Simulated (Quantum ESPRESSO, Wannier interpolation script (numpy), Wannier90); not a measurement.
# 2H CrFI monolayer: anomalous Hall and Nernst conductivities from Wannier functions, part 2 of 2

How large a transverse current does the Berry curvature of 2H CrFI monolayer drive, and how does it follow the filling?

Quantum ESPRESSO and Wannier90; PBE with U = 1.75 eV on Cr, plane waves, spinors with spin–orbit coupling; Wannier interpolation.

So far. Step 11 (Interpolation on dense meshes): On the meshes from coarse to fine the spin Hall component z:xy at 300 K reads 1.340, 1.337 and 1.341 (hbar/e) e²/h. The last step changes it by under 1 %, so at the Fermi energy the sum has settled for this model. Step 11 (Interpolation on dense meshes): The flow of the hybrid Wannier centres of the lowest 20 bands gives Chern number -4; the Fermi energy cuts bands, so no quantised response follows.

## 11. Interpolation on dense meshes (continued)

T = 300 K, mesh [170, 170, 1]. Anomalous Hall conductivity, xy against shift of the Fermi energy, zero at the neutral filling:

| shift of the Fermi energy (eV) | anomalous Hall conductivity, xy (e²/h) |
| --- | --- |
| -1.50 | 0.589 |
| -1.40 | 0.568 |
| -1.35 | 0.608 |
| -1.25 | 0.659 |
| -1.20 | 0.631 |
| -1.10 | 0.572 |
| -1.00 | 0.563 |
| -0.95 | 0.564 |
| -0.85 | 0.52 |
| -0.75 | 0.777 |
| -0.70 | 0.944 |
| -0.60 | 0.223 |
| -0.55 | -0.1 |
| -0.45 | -0.266 |
| -0.35 | -0.677 |
| -0.30 | -0.836 |
| -0.20 | -1.37 |
| -0.10 | -2.17 |
| -0.05 | -2.63 |
| 0.00 | -2.79 |
| 0.05 | -2.09 |
| 0.10 | -1.38 |
| 0.20 | -0.921 |
| 0.30 | -0.694 |
| 0.35 | -0.595 |
| 0.45 | -0.426 |
| 0.55 | -0.274 |
| 0.60 | -0.207 |
| 0.70 | -0.101 |
| 0.75 | -0.063 |
| 0.85 | -0.018 |
| 0.95 | -0.002 |
| 1.00 | 0 |
| 1.10 | 0 |
| 1.20 | 0 |
| 1.25 | 0 |
| 1.35 | 0 |
| 1.40 | 0 |
| 1.50 | 0 |

T = 300 K, mesh [170, 170, 1]. The spin Hall conductivity, z:xy by shift of the Fermi energy, zero at the neutral filling:

| shift of the Fermi energy (eV) | spin Hall conductivity, z:xy ((hbar/e) e²/h) |
| --- | --- |
| -1.50 | 0.312 |
| -1.40 | 0.283 |
| -1.35 | 0.26 |
| -1.25 | 0.254 |
| -1.20 | 0.277 |
| -1.10 | 0.319 |
| -1.00 | 0.319 |
| -0.95 | 0.308 |
| -0.85 | 0.285 |
| -0.75 | 0.099 |
| -0.70 | -0.015 |
| -0.60 | 0.175 |
| -0.55 | 0.247 |
| -0.45 | 0.345 |
| -0.35 | 0.465 |
| -0.30 | 0.508 |
| -0.20 | 0.72 |
| -0.10 | 1.08 |
| -0.05 | 1.29 |
| 0.00 | 1.34 |
| 0.05 | 1.01 |
| 0.10 | 0.676 |
| 0.20 | 0.458 |
| 0.30 | 0.346 |
| 0.35 | 0.296 |
| 0.45 | 0.211 |
| 0.55 | 0.135 |
| 0.60 | 0.102 |
| 0.70 | 0.049 |
| 0.75 | 0.031 |
| 0.85 | 0.008 |
| 0.95 | 0 |
| 1.00 | 0 |
| 1.10 | 0 |
| 1.20 | 0 |
| 1.25 | 0 |
| 1.35 | 0 |
| 1.40 | 0 |
| 1.50 | 0 |

Sign(Ω) log10(1 + |Ω|/Å²), Ω along z of the filled states over k along [1.0, 0.0, 0.0] and k along [0.0, 1.0, 0.0].

Values, 12 rows by 16 columns, each cell a mean:
```
 0.17  0.55  0.30 -0.29 -0.37 -0.10  0.48  0.40 -0.03  0.65  1.08  0.05 -0.02  0.42  1.01  0.07
 0.67  0.29  0.20  0.01 -0.15 -0.14  0.08  0.22  0.25  0.75  0.98 -0.69 -0.78 -0.78 -0.33  1.09
 0.91  0.71  0.38  0.33  0.49  0.64  0.57  0.38  0.32  0.58  0.93  0.27 -0.63 -0.79 -0.71  0.25
 0.87  0.91  0.70  0.47  0.56  0.84  0.94  0.74  0.50  0.53  0.80  0.90  0.56 -0.20 -0.54  0.39
 0.92  0.76  0.66  0.56  0.65  0.90  1.01  0.94  0.88  0.68  0.60  0.68  0.77  0.94  1.22  1.17
 0.14  0.31  0.33  0.39  0.59  0.91  0.78  0.60  0.69  0.92  0.70  0.46  0.36  0.33  0.20 -0.07
 0.65  0.48  0.22  0.27  0.54  0.84  0.99  0.69  0.60  0.79  0.98  0.74  0.46  0.23  0.23  0.49
 1.23  1.54  0.42 -0.17  0.16  0.69  0.92  0.96  0.91  0.97  0.97  0.90  0.69  0.20 -0.18  0.33
 0.47  1.35  1.02  0.00 -0.40 -0.04  0.49  0.60  0.63  0.70  0.66  0.60  0.55  0.16 -0.39 -0.31
 0.39  1.07  1.27  0.98  0.29 -0.20  0.05  0.27  0.35  0.51  0.60  0.47  0.34  0.21 -0.13 -0.20
 1.14  1.45  1.27  1.22  1.28  1.28  0.69  0.28  0.28  0.56  0.82  0.81  0.57  0.30  0.25  0.59
 0.87  1.47  0.89  0.48  0.56  1.20  1.27  0.50  0.12  0.65  0.99  0.86  0.88  0.83  0.30  0.29
```
Columns: k along [1.0, 0.0, 0.0] from -0.5 to 0.5; rows upwards: k along [0.0, 1.0, 0.0] from -0.5 to 0.5.

## 12. Spin Hall conductivity by postw90

postw90 gives one component by its own formula, as a check of size and sign.

Contents of w.win:

```
(the same file with)
berry = true
berry_task = shc
shc_method = qiao
berry_kmesh = 50 50 1
shc_alpha = 1
shc_beta = 2
shc_gamma = 3
kubo_adpt_smr = false
kubo_smr_fixed_en_width = 0.02
fermi_energy_min = -1.8070
fermi_energy_max = 0.1930
fermi_energy_step = 0.1
```

Command:

```console
$ OMP_NUM_THREADS=1 mpirun -n 4 postw90.x w > shc.out
```

T = 0 K, mesh [50, 50, 1]. Table of spin Hall conductivity, z:xy by shift of the Fermi energy, zero at the Fermi energy typed for the model:

| shift of the Fermi energy (eV) | spin Hall conductivity, z:xy ((hbar/e) e²/h) |
| --- | --- |
| -1.000 | 0.317 |
| -0.900 | 0.288 |
| -0.800 | 0.28 |
| -0.700 | -0.021 |
| -0.600 | 0.073 |
| -0.500 | 0.188 |
| -0.400 | 0.396 |
| -0.300 | 0.466 |
| -0.200 | 0.64 |
| -0.100 | 0.89 |
| 0.000 | 1.37 |
| 0.100 | 0.65 |
| 0.200 | 0.472 |
| 0.300 | 0.366 |
| 0.400 | 0.263 |
| 0.500 | 0.186 |
| 0.600 | 0.111 |
| 0.700 | 0.061 |
| 0.800 | 0.019 |
| 0.900 | 0.005 |
| 1.000 | -0.001 |

The scan is centred on the Fermi energy typed for the model. At zero temperature and on this coarse mesh it is a rough check: at zero shift it gives 1.367 against 1.341 from the script's dense sum, whose Fermi energy is moved by +30 meV.

## 13. By hand

The log gives -675.3 S/cm for a cell 15.99 Å high. A sheet's conductance is that value times the height: -675.3 S/cm × 15.99×10⁻⁸ cm = -10.798×10⁻⁵ S. One quantum is e²/h = 3.874×10⁻⁵ S, so the sheet carries -2.787 e²/h, whatever the vacuum.

## 14. Summary of results

```yaml
state: ferromagnetic
anomalous_hall_conductivity_at_300_k_sigma_xy: -2.787 e²/h
anomalous_nernst_conductivity_at_300_k: -1.4 nA/K, in doubt
spin_hall_conductivity_z_xy_spin_current_field_at_300_k: 1.341 (hbar/e) e²/h
wannier_functions: 28, miss along the path 9.4 meV r.m.s. near the Fermi energy
index_from_the_hybrid_centres: Chern number -4
```

**Reading.** At 300 K the intrinsic Hall conductivity of the sheet is -2.79 e²/h. The spin Hall conductivity z:xy is 1.34 (hbar/e) e²/h. Within ±1.0 eV this spin Hall component is largest in size, about 1.3, with the Fermi energy shifted by 0.00 eV; away from zero shift the mesh wasn't checked. The flow of the hybrid Wannier centres of the lowest 20 bands gives Chern number -4; the Fermi energy cuts bands, so no quantised response follows. Semilocal functionals can invert narrow gaps falsely. In doubt: the Nernst value (not checked against a second model). A shift of the Fermi energy by ±0.1 eV moves the largest component between -2.79 and -1.38 e²/h, so doping, disorder or another functional can change it much. The curvature is concentrated in small spots (up to 277 Å² on the map), which is why the sums need dense meshes. In the results only the spin Hall component with the spin along the moments is given; where spin–orbit splittings are small, it also hangs on the damping of close pairs (0.02 eV here). Only the intrinsic part is computed; wherever there are carriers, scattering adds side-jump and skew parts of either sign. The typed magnetic state was kept; it was not shown to be the lowest, and a real sample may order otherwise.

[Logs and program files are shortened in this print: banners, set-up blocks, solver, clock and traceback lines can be left out without a mark of their own.]

[Logs are printed without paths, hosts, clocks, repeated set-up lines and the standing remarks that a program may print on its own settings, such as how far it seeks lower states.]

[Hosts, paths, dates, database ids (printed as entryN), source tags and the programs' standing remarks are cut or masked in the printed files.]

[Where a cell is said to come from a database of computed structures, the database is the Materials Project.]

[Lattice constants of own cells that a recipe calls measured were typed without a cited source.]

[This study's Quantum ESPRESSO runs used version 7.5.]
